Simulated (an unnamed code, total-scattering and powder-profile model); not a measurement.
# A powder scan of ZnCu2Se4

Simulated profile: kinematic lines, pseudo-Voigt shape with a Gaussian part from the instrument and a Lorentzian part 0.9λ/(D cos θ) + 4ε tan θ from the sample; no absorption or asymmetry.

Set-up: X-rays of λ = 0.7293 Å; 2° to 25° in steps of 0.005°; instrument width H² = U tan²θ + V tan θ + W with U = 0.00113, V = -0.000148, W = 0.000216 deg²; strongest peak 10000 counts, Poisson noise, background 1 % of it at low angle. The phase is pure ZnCu2Se4. The structure is made up (other elements in a known structure type) and was relaxed with DFT (PBE) in that symmetry; it need not be stable. Peaks picked from the smoothed scan:

```
2θ (°)  height  FWHM (°)
 7.285     7.8     0.025
 7.735     6.0     0.026
 7.961    14.0     0.026
11.496     9.8     0.032
12.535     1.7     0.031
12.764     5.1     0.035
13.177     4.4     0.034
13.929     6.7     0.036
14.633   100.0     0.045
15.093    31.5     0.039
15.507    46.9     0.039
15.964     4.6     0.033
16.125    14.9     0.038
17.005     0.6     0.040
17.410     4.7     0.045
19.806    14.3     0.040
20.004    41.6     0.047
20.110     8.5     0.027
20.680    35.2     0.048
21.151    13.1     0.049
21.404     2.2     0.037
21.659    30.1     0.049
22.064    53.1     0.052
22.760     0.9     0.033
23.041     2.6     0.057
23.347     1.8     0.046
```

Picked widths are read at half the prominence, so those of peaks with close neighbours or at the end of the range are artefacts.

Q: What cell do the peaks give, and how far can it be trusted?

On monoclinic axes (1/d² = h²a*² + k²b*² + l²c*² + 2hl a*c* cos β*) the peaks free of neighbours at other d are 7.285° = 001, 7.735° = 2 0 -1, 7.961° = 200, 11.496° = 110, 12.764° = 2 0 -2, 13.177° = 201, 13.929° = 4 0 -1, 15.093° = 3 1 -1, 15.507° = 4 0 -2, 15.964° = 400, 16.125° = 310, 17.410° = 3 1 -2, 20.004° = 311, 20.110° = 112, 20.680° = 5 1 -1, 21.151° = 6 0 -2, 21.404° = 6 0 -1, 21.659° = 020. Least squares on the picked positions gives a = 12.0373 Å, b = 3.8814 Å, c = 6.5759 Å, β = 119.22°, r.m.s. 0.0013° in 2θ. The other picked peaks are weak, overlap or lie at the end of the range, and are left out of the fit.

The simulation used a = 12.0365 Å, b = 3.8815 Å, c = 6.5765 Å, β = 119.22° in C2/m, with microstrain 0.001; 32 lines above 0.2 % of the strongest lie in the range and 26 maxima were picked. The fitted edges miss the true ones by up to 0.0008 Å.

All indices obey h+k=2n, so the lattice is C-centred (C). The space group sets no further condition on zones or rows. Absences alone leave C2, Cm and C2/m; intensities must choose among them.

Run time: 2.4 min on 4 threads of Intel Xeon Platinum 8488C (Sapphire Rapids), shared host (unnamed code, cell relaxation, PBE, spin-polarised, ZnCu2Se4, 7 atoms, k-mesh 8×8×5, cutoff 420 eV).

[Logs are printed without paths, hosts, clocks, repeated set-up lines and the standing remarks that a program may print on its own settings, such as how far it seeks lower states.]

[A formula made up here can match a known compound.]
